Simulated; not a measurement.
# The 3-layer 1T-ZrS2 (AA) under a gate, part 3 of 4

How does the 3-layer 1T-ZrS2 (AA) take up charge from its gate?

Plane-wave DFT, PBE-D3(BJ), built-in PAW.

So far. Step 6 (Gated layer, added electrons 6×10¹³ per cm², start …): Against the uncharged case this takes +4.96 V.

### Step 7. Gated layer, added electrons 10×10¹³ per cm², start atoms

File input.yaml:

```yaml
crystal:
  lattice:
    - [3.6393126796, 0.0, 0.0]
    - [-1.8196563398, 3.1517372329, 0.0]
    - [0.0, 0.0, 59.8834701075]
  atoms:
    - { symbol: S, position: [0.6666666667, 0.3333333333, 0.3799045038] }
    - { symbol: Zr, position: [0.0, 0.0, 0.404326442] }
    - { symbol: S, position: [0.3333333333, 0.6666666667, 0.4286974359] }
    - { symbol: S, position: [0.6666666667, 0.3333333333, 0.4756411064] }
    - { symbol: Zr, position: [0.0, 0.0, 0.5] }
    - { symbol: S, position: [0.3333333333, 0.6666666667, 0.5243588936] }
    - { symbol: S, position: [0.6666666667, 0.3333333333, 0.5713025641] }
    - { symbol: Zr, position: [0.0, 0.0, 0.595673558] }
    - { symbol: S, position: [0.3333333333, 0.6666666667, 0.6200954962] }
  periodic: [true, true, false]
  symmetry: { detect: true }
total_charge: -0.114702
kpoints:
  mp_grid: { grid: [48, 48, 1] }
hamiltonian:
  xc: pbe
  dispersion: d3bj
scf:
  occupations: { method: fermi_dirac, width: 0.02585 }
  convergence: { dr2_threshold: 1.0e-10 }
output:
  forces: true
  eigenvalues: true
  write_potential: true
  write_density: true
  volumetric_format: npy
external_charges:
  - { charge: 0, barrier: 10, axis: 3, height: 40.633, sigma: 0.25 }
  - { charge: 0.114702, axis: 3, height: 42.133, sigma: 0.5 }
```

Command:

```
dft run input.yaml --threads 4 --pin off --max-ram 16384MiB --backend cpu --events-out ev --progress --plain --runs-dir out
```

Numbers of over 12 decimals in the logs are rounded to 6 here.

What it wrote:

```text
[...]
Crystal: 9 atoms, lattice volume = 686.873 Å³
Basis set: ecut = 420 eV, 13245 PW (Γ), exchange–correlation on 50×50×810 points (8 copies of the dense FFT grid, shifted against one another)
Bands: 46, of which v1, the nominal top of the filled ones, is band 36 counted from 1 (35 counted from 0)
Symmetry: 6 space group operations
k-points: 217 of 2304 (time reversal used)
[...]
--- Band table (eV; the first three rows and the last of 217) ---
  k-point 0: bands = [... 32 lower, -2.7883, -2.7883, -2.6776, -2.6776, -1.1822, -1.1822, -1.0402, -1.0402, ... 6 higher]
  k-point 1: bands = [... 32 lower, -2.8070, -2.8035, -2.7100, -2.6919, -1.1747, -1.1647, -1.0323, -1.0226, ... 6 higher]
  k-point 2: bands = [... 32 lower, -2.8470, -2.8328, -2.7791, -2.7331, -1.1565, -1.1142, -1.0128, -0.9716, ... 6 higher]
  k-point 216: bands = [... 32 lower, -4.4732, -4.4552, -4.3996, -4.1067, -0.4187, -0.2800, -0.2087, 0.2052, ... 6 higher]
[key lines of the parts left out:]
SCF converged after 20 iterations
Free energy (F): -17980.912415 eV
Fermi energy:    -1.740715 eV
```

Wall time 12 min (4 threads of Arm Neoverse N1, shared host); peak memory 4.3 GiB.

Running mean over a fixed 2.5 Å (it still follows the layers) of the planar mean; beyond a gate it holds the 10 eV model barrier. Electron's electrostatic potential energy less the Fermi level against z:

z (Å), electron's electrostatic potential energy less the Fermi level (eV) and a bar from the least value:
```
        5       5.46 #########################
        6       5.46 #########################
        7       5.46 #########################
        8       5.46 #########################
        9       5.46 #########################
       10       5.46 #########################
       11       5.46 #########################
       12       5.46 #########################
       13       5.46 #########################
       14       5.46 #########################
       15       5.46 #########################
       16       5.46 #########################
       17       5.46 #########################
       18       5.46 #########################
       19       5.46 #########################
       20       5.42 #########################
       21       4.42 #######################
       22       0.16 ################
       23      -5.90 ######
       24      -9.20 
       25      -8.41 ##
       26      -2.11 ############
       27       0.77 #################
       28      -1.37 #############
       29      -7.54 ###
       30      -8.83 #
       31      -6.94 ####
       32      -0.92 ##############
       33       0.62 #################
       34      -2.89 ###########
       35      -8.91 #
       36      -9.36 
       37      -5.41 #######
       38      -0.15 ################
       39       2.76 ####################
       40       4.31 #######################
       41       6.57 ###########################
       42       8.45 ##############################
       43       8.17 ##############################
       44       8.02 #############################
       45       8.02 #############################
       46       8.02 #############################
       47       8.02 #############################
       48       8.02 #############################
       49       8.02 #############################
       50       8.02 #############################
       51       8.02 #############################
       52       8.02 #############################
       53       8.02 #############################
       54       8.02 #############################
       55       8.02 #############################
```

Against the uncharged case this takes +7.84 V.

### Step 8. Gated layer, added electrons -1×10¹³ per cm², start atoms

input.yaml, as its differences from that of step 7:

```diff
@@ -17,3 +17,3 @@
   symmetry: { detect: true }
-total_charge: -0.114702
+total_charge: 0.01147
 kpoints:
@@ -34,2 +34,2 @@
   - { charge: 0, barrier: 10, axis: 3, height: 40.633, sigma: 0.25 }
-  - { charge: 0.114702, axis: 3, height: 42.133, sigma: 0.5 }
+  - { charge: -0.01147, axis: 3, height: 42.133, sigma: 0.5 }
```

What it wrote:

```text
[...]
Crystal: 9 atoms, lattice volume = 686.873 Å³
Basis set: ecut = 420 eV, 13245 PW (Γ), exchange–correlation on 50×50×810 points (8 copies of the dense FFT grid, shifted against one another)
Bands: 45, of which v1, the nominal top of the filled ones, is band 36 counted from 1 (35 counted from 0)
Symmetry: 6 space group operations
k-points: 217 of 2304 (time reversal used)
[...]
--- Band table (eV; the first three rows and the last of 217) ---
  k-point 0: bands = [... 32 lower, -6.8114, -6.8114, -6.7131, -6.7131, -5.1463, -5.1463, -5.1191, -5.1191, ... 5 higher]
  k-point 1: bands = [... 32 lower, -6.8261, -6.8186, -6.7448, -6.7276, -5.1386, -5.1288, -5.1102, -5.1008, ... 5 higher]
  k-point 2: bands = [... 32 lower, -6.8682, -6.8615, -6.7936, -6.7692, -5.1198, -5.0884, -5.0780, -5.0484, ... 5 higher]
  k-point 216: bands = [... 32 lower, -8.5168, -8.4919, -8.3714, -8.1457, -4.3968, -4.3345, -4.2446, -3.7813, ... 5 higher]
[key lines of the parts left out:]
SCF converged after 17 iterations
Free energy (F): -17980.616534 eV
Fermi energy:    -6.698324 eV
```

The job ended after 11 min (4 threads; peak memory 4.4 GiB).

Against the uncharged case this takes -1.25 V.

### Step 9. Gated layer, added electrons -3×10¹³ per cm², start atoms

input.yaml, as its differences from that of step 8:

```diff
@@ -17,3 +17,3 @@
   symmetry: { detect: true }
-total_charge: 0.01147
+total_charge: 0.03441
 kpoints:
@@ -34,2 +34,2 @@
   - { charge: 0, barrier: 10, axis: 3, height: 40.633, sigma: 0.25 }
-  - { charge: -0.01147, axis: 3, height: 42.133, sigma: 0.5 }
+  - { charge: -0.03441, axis: 3, height: 42.133, sigma: 0.5 }
```

What it wrote:

```text
[...]
Crystal: 9 atoms, lattice volume = 686.873 Å³
Basis set: ecut = 420 eV, 13245 PW (Γ), exchange–correlation on 50×50×810 points (8 copies of the dense FFT grid, shifted against one another)
Bands: 45, of which v1, the nominal top of the filled ones, is band 36 counted from 1 (35 counted from 0)
Symmetry: 6 space group operations
k-points: 217 of 2304 (time reversal used)
[...]
--- Band table (eV; the first three rows and the last of 217) ---
  k-point 0: bands = [... 32 lower, -7.5913, -7.5818, -7.4142, -7.4142, -5.9344, -5.9344, -5.8962, -5.8962, ... 5 higher]
  k-point 1: bands = [... 32 lower, -7.6058, -7.5737, -7.4463, -7.4289, -5.9265, -5.9167, -5.8875, -5.8780, ... 5 higher]
  k-point 2: bands = [... 32 lower, -7.6475, -7.5882, -7.5186, -7.4710, -5.9072, -5.8660, -5.8656, -5.8260, ... 5 higher]
  k-point 216: bands = [... 32 lower, -9.2513, -9.1737, -9.1224, -8.8794, -5.1799, -5.1129, -4.9391, -4.5588, ... 5 higher]
[key lines of the parts left out:]
SCF converged after 18 iterations
Free energy (F): -17980.437672 eV
Fermi energy:    -7.463446 eV
```

Elapsed: 12 min, on 4 threads; peak memory 4.3 GiB.

Against the uncharged case this takes -2.81 V.

### Step 10. Gated layer, added electrons -6×10¹³ per cm²

input.yaml, as its differences from that of step 9:

```diff
@@ -17,5 +17,8 @@
   symmetry: { detect: true }
-total_charge: 0.03441
+total_charge: 0.068821
 kpoints:
   mp_grid: { grid: [48, 48, 1] }
+  band_path:
+    path: [[0, 0, 0], [0.5, 0, 0], [0.33333333, 0.33333333, 0], [0, 0, 0]]
+    npoints: 16
 hamiltonian:
@@ -29,2 +32,3 @@
   eigenvalues: true
+  dos: { projected: true, e_range: [-3, 3], de: 0.01 }
   write_potential: true
@@ -32,4 +36,5 @@
   volumetric_format: npy
+  elf: true
 external_charges:
   - { charge: 0, barrier: 10, axis: 3, height: 40.633, sigma: 0.25 }
-  - { charge: -0.03441, axis: 3, height: 42.133, sigma: 0.5 }
+  - { charge: -0.068821, axis: 3, height: 42.133, sigma: 0.5 }
```

What it wrote:

```text
[...]
Crystal: 9 atoms, lattice volume = 686.873 Å³
Basis set: ecut = 420 eV, 13245 PW (Γ), exchange–correlation on 50×50×810 points (8 copies of the dense FFT grid, shifted against one another)
Bands: 45, of which v1, the nominal top of the filled ones, is band 36 counted from 1 (35 counted from 0)
Symmetry: 6 space group operations
k-points: 217 of 2304 (time reversal used)
[...]
--- Band table (eV; the first three rows and the last of 217) ---
  k-point 0: bands = [... 32 lower, -8.7567, -8.6992, -8.4855, -8.4855, -7.1079, -7.1079, -7.0568, -7.0568, ... 5 higher]
  k-point 1: bands = [... 32 lower, -8.7711, -8.6941, -8.5179, -8.5003, -7.0999, -7.0902, -7.0481, -7.0387, ... 5 higher]
  k-point 2: bands = [... 32 lower, -8.8125, -8.6966, -8.6007, -8.5426, -7.0803, -7.0388, -7.0269, -6.9868, ... 5 higher]
  k-point 216: bands = [... 32 lower, -10.3564, -10.2633, -10.1989, -9.9732, -6.3499, -6.2755, -6.0038, -5.7238, ... 5 higher]
[key lines of the parts left out:]
SCF converged after 19 iterations
Free energy (F): -17980.107396 eV
Fermi energy:    -8.592439 eV
```

The job ended after 13 min (4 threads; peak memory 4.4 GiB; 51 min of CPU time).

The density of states has structure finer than the step of the table below, so its rows give means over 0.1 eV, whole bins alone (the curve runs from -3 to 1.99 eV). Peaks (eV: height): -2.64: 19.7, -2.61: 20.5, -2.52: 19.5, -2.43: 20.0, -2.28: 22.5, -2.16: 18.4, -2.04: 16.8.

The density of states by energy, zero at the Fermi level; means over each step:

| energy (eV) | density of states (states/eV a cell) |
| --- | --- |
| -2.9 | 7.24 |
| -2.8 | 9.23 |
| -2.7 | 14.1 |
| -2.6 | 15.1 |
| -2.5 | 13.1 |
| -2.4 | 13.3 |
| -2.3 | 15.7 |
| -2.2 | 14.0 |
| -2.1 | 9.36 |
| -2.0 | 11.7 |
| -1.9 | 8.68 |
| -1.8 | 6.75 |
| -1.7 | 7.81 |
| -1.6 | 6.35 |
| -1.5 | 7.82 |
| -1.4 | 7.45 |
| -1.3 | 9.39 |
| -1.2 | 10.5 |
| -1.1 | 9.07 |
| -1.0 | 7.19 |
| -0.9 | 7.98 |
| -0.8 | 10.9 |
| -0.7 | 5.49 |
| -0.6 | 4.30 |
| -0.5 | 5.41 |
| -0.4 | 4.26 |
| -0.3 | 2.34 |
| -0.2 | 1.98 |
| -0.1 | 2.19 |
| 0.0 | 1.93 |
| 0.1 | 0.163 |
| 0.2 | 0 |
| 0.3 | 0 |
| 0.4 | 0 |
| 0.5 | 0 |
| 0.6 | 0 |
| 0.7 | 0 |
| 0.8 | 0 |
| 0.9 | 0.935 |
| 1.0 | 2.09 |
| 1.1 | 2.50 |
| 1.2 | 2.84 |
| 1.3 | 4.02 |
| 1.4 | 4.46 |
| 1.5 | 5.63 |
| 1.6 | 7.02 |
| 1.7 | 6.12 |
| 1.8 | 6.61 |
| 1.9 | 6.79 |

Against the uncharged case this takes -5.12 V.

### Step 11. Gated layer, added electrons -10×10¹³ per cm²

input.yaml, as its differences from that of step 10:

```diff
@@ -17,3 +17,3 @@
   symmetry: { detect: true }
-total_charge: 0.068821
+total_charge: 0.114702
 kpoints:
@@ -39,2 +39,2 @@
   - { charge: 0, barrier: 10, axis: 3, height: 40.633, sigma: 0.25 }
-  - { charge: -0.068821, axis: 3, height: 42.133, sigma: 0.5 }
+  - { charge: -0.114702, axis: 3, height: 42.133, sigma: 0.5 }
```

What it wrote:

```text
[...]
Crystal: 9 atoms, lattice volume = 686.873 Å³
Basis set: ecut = 420 eV, 13245 PW (Γ), exchange–correlation on 50×50×810 points (8 copies of the dense FFT grid, shifted against one another)
Bands: 45, of which v1, the nominal top of the filled ones, is band 36 counted from 1 (35 counted from 0)
Symmetry: 6 space group operations
k-points: 217 of 2304 (time reversal used)
[...]
k-point 0: bands = [... 32 lower, -10.3130, -10.1916, -9.9361, -9.9361, -8.6702, -8.6702, -8.6097, -8.6097, ... 5 higher]
  k-point 1: bands = [... 32 lower, -10.3274, -10.1875, -9.9686, -9.9509, -8.6621, -8.6524, -8.6011, -8.5916, ... 5 higher]
  k-point 2: bands = [... 32 lower, -10.3686, -10.1854, -10.0551, -9.9932, -8.6423, -8.6009, -8.5800, -8.5399, ... 5 higher]
  k-point 216: bands = [... 32 lower, -11.8448, -11.8012, -11.5858, -11.4322, -7.9103, -7.8294, -7.4474, -7.2806, ... 5 higher]
[key lines of the parts left out:]
SCF converged after 20 iterations
Free energy (F): -17979.552120 eV
Fermi energy:    -10.091355 eV
```

Wall time 13 min (4 threads); peak memory 4.2 GiB; 52 min of CPU time.

Against the uncharged case this takes -8.18 V.

### Step 12. The series together

This step: plane-wave DFT, PBE-D3(BJ), built-in PAW; charging by gates.

The potential behind each gate is read from every run and counted from the uncharged case.

Voltage on the gate against the layer's Fermi level, from the uncharged case. Gate voltage against added electrons:

| added electrons (10¹³ per cm²) | gate voltage (V) |
| --- | --- |
| -10.00 | -8.18 |
| -6.00 | -5.12 |
| -3.00 | -2.81 |
| -1.00 | -1.25 |
| 0.00 | 0 |
| 1.00 | 1.24 |
| 3.00 | 2.75 |
| 6.00 | 4.96 |
| 10.00 | 7.84 |

Charge step over voltage step between neighbouring densities. Table of total capacitance by added electrons:

| added electrons (10¹³ per cm²) | total capacitance (µF/cm²) |
| --- | --- |
| -8.00 | 2.09 |
| -4.50 | 2.09 |
| -2.00 | 2.06 |
| -0.50 | 1.28 |
| 0.50 | 1.30 |
| 2.00 | 2.11 |
| 4.50 | 2.17 |
| 8.00 | 2.23 |

Work function of the face away from the gate. The work function of the far face by added electrons:

| added electrons (1e13 /cm²) | work function of the far face (eV) |
| --- | --- |
| -10.00 | 6.14 |
| -6.00 | 6.21 |
| -3.00 | 6.25 |
| -1.00 | 6.28 |
| 0.00 | 5.88 |
| 1.00 | 5.46 |
| 3.00 | 5.46 |
| 6.00 | 5.46 |
| 10.00 | 5.46 |

By hand: 10¹³ electrons per cm² are 0.001 e/Å², which by Gauss's law end a field of 0.181 V/Å. At 10×10¹³ holes per cm² the field towards a gate is 1.810 V/Å, which over the 5 Å from the outer atoms would drop 9.05 V; the run needs 8.18 V.

[end of part 3 of 4]

[Logs are printed without paths, hosts, clocks, repeated set-up lines and the standing remarks that a program may print on its own settings, such as how far it seeks lower states.]

[Hosts, paths, dates, database ids (printed as entryN), source tags and the programs' standing remarks are cut or masked in the printed files.]

[Maps of the electrostatic potential energy from the program leave out the sawtooth potential of an applied field or a dipole correction, so their vacuum need not be flat; planar profiles and work functions include it.]
